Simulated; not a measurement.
# Converging the field response of a SrZrO3 (001), SrO faces film, part 3 of 3

Aim: a convergence study of the equivalent conductor thickness of a SrZrO3 (001), SrO faces film, with the cost of each setting.

Plane-wave DFT, PBE, built-in PAW (the session's first sound run).

So far, equivalent conductor thickness p/(ε₀AE) (Å): step 2 (single point, setting first choice) 9.39; step 15 (single point, box 26.2 Å (run 7)) 9.44; step 16 (run, box 26.2 Å (run 4)) 9.30; step 17 (run, box 26.2 Å (run 5)) 9.38; step 18 (single point, box 26.2 Å (run 8)) 9.39.

## Step 19: Run, box 26.2 Å (run 6)

This step: plane-wave DFT, LDA, built-in PAW.

The input, input.yaml:

```yaml
crystal:
  lattice:
    - [4.1, 0.0, 0.0]
    - [0.0, 4.1, 0.0]
    - [0.0, 0.0, 26.2]
  atoms:
    - { symbol: Sr, position: [0.0, 0.0, 0.3435114504] }
    - { symbol: O, position: [0.5, 0.5, 0.3435114504] }
    - { symbol: Zr, position: [0.5, 0.5, 0.4217557252] }
    - { symbol: O, position: [0.0, 0.5, 0.4217557252] }
    - { symbol: O, position: [0.5, 0.0, 0.4217557252] }
    - { symbol: Sr, position: [0.0, 0.0, 0.5] }
    - { symbol: O, position: [0.5, 0.5, 0.5] }
    - { symbol: Zr, position: [0.5, 0.5, 0.5782442748] }
    - { symbol: O, position: [0.0, 0.5, 0.5782442748] }
    - { symbol: O, position: [0.5, 0.0, 0.5782442748] }
    - { symbol: Sr, position: [0.0, 0.0, 0.6564885496] }
    - { symbol: O, position: [0.5, 0.5, 0.6564885496] }
kpoints:
  mp_grid: { grid: [6, 6, 1] }
hamiltonian:
  xc: lda
scf:
  occupations: { method: fixed }
  convergence: { dr2_threshold: 1.0e-10 }
efield:
  axis: 3
  dipole_correction: true
  ramp_position: 0.97
  ramp_width: 0.06
  amplitude: 0.1
output:
  write_potential: true
  write_density: true
  volumetric_format: npy
```

Launch:

```sh
> dft run input.yaml --threads 2 --pin off --max-ram 3072MiB --backend cpu --events-out ev --progress --plain --runs-dir out
```

Numbers of over 12 decimals in the logs are rounded to 6 here.

Log:

```text
[...]
Crystal: 12 atoms, lattice volume = 440.422 Å³
Basis set: ecut = 420 eV, 8591 PW (Γ)
Bands: 60, of which v1, the nominal top of the filled ones, is band 48 counted from 1 (47 counted from 0)
Symmetry: 8 space group operations
k-points: 10 of 36
[...]
k-point 0: bands = [... 44 lower, 0.9860, 0.9860, 1.1267, 1.1267, 3.3895, 3.8138, 4.7048, 4.7605, ... 8 higher]
  k-point 1: bands = [... 44 lower, 0.6949, 0.9029, 1.0697, 1.0999, 3.6226, 4.0427, 4.9628, 5.3936, ... 8 higher]
  k-point 2: bands = [... 44 lower, 0.8074, 0.9975, 1.0636, 1.1227, 4.2556, 4.6660, 5.6883, 5.6951, ... 8 higher]
  k-point 9: bands = [... 44 lower, 1.2014, 1.2077, 1.2077, 1.2911, 5.9328, 5.9328, 6.1653, 6.1653, ... 8 higher]
[key lines of the parts left out:]
SCF converged after 15 iterations
Free energy (F): -22393.732223 eV
Fermi energy:    1.291140 eV
Dipole field:    D = 0.035566 V/Å  (p = 0.086566 e·Å, saw-weighted, corrected)
```

Elapsed: 19 s, on 2 threads of Arm Neoverse V2, shared host; peak memory 0.71 GiB.

The dipole corresponds to a conductor 9.318 Å thick, -0.73 % from the first choice, at 0.95 times its CPU time.

## Step 20: Single point, box 26.2 Å (run 9)

This step: plane-wave DFT, PBE, norm-conserving.

input.yaml, as its differences from that of step 19:

```diff
@@ -21,3 +21,4 @@
 hamiltonian:
-  xc: lda
+  xc: pbe
+  pseudopotentials: { kind: nc }
 scf:
```

Log:

```text
[...]
Crystal: 12 atoms, lattice volume = 440.422 Å³
Basis set: ecut = 1240 eV, 43739 PW (Γ)
Bands: 60, of which v1, the nominal top of the filled ones, is band 48 counted from 1 (47 counted from 0)
Symmetry: 8 space group operations
k-points: 10 of 36
[...]
k-point 0: bands = [... 44 lower, 1.3825, 1.3825, 1.5230, 1.5230, 3.6192, 4.0712, 4.8013, 5.2754, ... 8 higher]
  k-point 1: bands = [... 44 lower, 1.1073, 1.3022, 1.4673, 1.4938, 3.8459, 4.2942, 5.0532, 5.8924, ... 8 higher]
  k-point 2: bands = [... 44 lower, 1.2079, 1.3956, 1.4613, 1.5186, 4.4860, 4.9178, 5.7704, 6.1850, ... 8 higher]
  k-point 9: bands = [... 44 lower, 1.5936, 1.6068, 1.6068, 1.6836, 6.3498, 6.3498, 6.5852, 6.5852, ... 8 higher]
[key lines of the parts left out:]
SCF converged after 15 iterations
Free energy (F): -8817.038346 eV
Fermi energy:    1.683638 eV
Dipole field:    D = 0.035785 V/Å  (p = 0.087098 e·Å, saw-weighted, corrected)
```

The job ended after 89 s (2 threads; peak memory 2.5 GiB; 2.9 min of CPU time).

The dipole corresponds to a conductor 9.376 Å thick, -0.12 % from the first choice, at 4.4 times its CPU time.

## Step 21: Single point, box 26.2 Å (run 10)

This step: plane-wave DFT, PBE, JTH PAW.

input.yaml, as its differences from that of step 20:

```diff
@@ -22,3 +22,3 @@
   xc: pbe
-  pseudopotentials: { kind: nc }
+  pseudopotentials: { kind: paw, source: jth }
 scf:
```

Log:

```text
[...]
k-point 0: bands = [... 44 lower, 1.3302, 1.3302, 1.4711, 1.4711, 3.5668, 4.0198, 4.7489, 5.2209, ... 8 higher]
  k-point 1: bands = [... 44 lower, 1.0571, 1.2493, 1.4152, 1.4420, 3.7934, 4.2427, 5.0007, 5.8389, ... 8 higher]
  k-point 2: bands = [... 44 lower, 1.1544, 1.3431, 1.4119, 1.4677, 4.4335, 4.8663, 5.7181, 6.1313, ... 8 higher]
  k-point 9: bands = [... 44 lower, 1.5464, 1.5584, 1.5584, 1.6361, 6.3003, 6.3003, 6.5351, 6.5351, ... 8 higher]
[key lines of the parts left out:]
SCF converged after 17 iterations
Free energy (F): -22972.680275 eV
Fermi energy:    1.636091 eV
Dipole field:    D = 0.035821 V/Å  (p = 0.087184 e·Å, saw-weighted, corrected)
```

Run time: 2 min. Hardware: 2 threads; peak memory 2.5 GiB.

The dipole corresponds to a conductor 9.385 Å thick, -0.02 % from the first choice, at 5.9 times its CPU time.

## Step 22: Side by side

Times are for 2 threads of Arm Neoverse V2, shared host. Results by setting:

```
no.                         setting  equivalent conductor thickness p/(ε₀AE) (Å)   time  memory (GiB)
  1                    first choice                                        9.387   20 s          0.72
  2                   cutoff 250 eV                                        9.392  8.7 s          0.46
  3                   cutoff 330 eV                                        9.395   14 s          0.57
  4                   cutoff 600 eV                                        9.387   35 s           1.1
  5                        mesh 1x1                                        11.38    2 s          0.41
  6                        mesh 2x2                                        9.609  3.9 s          0.65
  7                        mesh 3x3                                        9.406  6.4 s          0.60
  8                      mesh 12x12                                        9.387   60 s           1.1
  9                     vacuum 10 Å                                        9.314   14 s          0.57
 10                     vacuum 14 Å                                        9.382   17 s          0.65
 11                     vacuum 26 Å                                        9.384   26 s          0.88
 12                 field 0.005 V/Å                                        9.381   20 s          0.72
 13                  field 0.03 V/Å                                        9.382   19 s          0.72
 14                   field 0.3 V/Å                                        9.436   21 s          0.73
 15          SCF threshold 1e-04 eV                                        9.301   18 s          0.72
 16          SCF threshold 1e-06 eV                                        9.379   18 s          0.73
 17          SCF threshold 1e-08 eV                                        9.389   18 s          0.73
 18        LDA, built-in PAW (420 eV)                                        9.318   19 s          0.71
 19  PBE, norm-conserving (1240 eV)                                        9.376   89 s           2.5
 20          PBE, JTH PAW (1380 eV)                                        9.385  2 min           2.5
```

## Step 23: What came out

* equivalent conductor thickness, first choice: 9.387 Å
* equivalent conductor thickness, cutoff 600 eV: 9.387 Å
* equivalent conductor thickness, mesh 1x1: 11.38 Å
* equivalent conductor thickness, mesh 2x2: 9.609 Å
* equivalent conductor thickness, vacuum 26 Å: 9.384 Å
* equivalent conductor thickness, LDA, built-in PAW (420 eV): 9.318 Å

The first choice gives 9.39 Å. Numerical settings off by more than 1 % against it: mesh 1x1 (+21.2 %) and mesh 2x2 (+2.4 %). The cheapest single change that stays within 0.5 % is mesh 3x3, at 32 % of the CPU time. Functionals and files move it by -0.7 % (LDA, built-in PAW (420 eV)), -0.1 % (PBE, norm-conserving (1240 eV)) and under 0.1 % (PBE, JTH PAW (1380 eV)). The film is symmetric and its atoms are held, so the dipole is the electronic response to the field alone. Times of a few seconds on a shared host rank the settings only roughly. In 1 run of the series (vacuum 10 Å) the program warns that electrons reach the sawtooth's ramp, which makes dipole and work function less sure.

[Logs are printed without paths, hosts, clocks, repeated set-up lines and the standing remarks that a program may print on its own settings, such as how far it seeks lower states.]

[Hosts, paths, dates, database ids (printed as entryN), source tags and the programs' standing remarks are cut or masked in the printed files.]

[Maps of the electrostatic potential energy from the program leave out the sawtooth potential of an applied field or a dipole correction, so their vacuum need not be flat; planar profiles and work functions include it.]
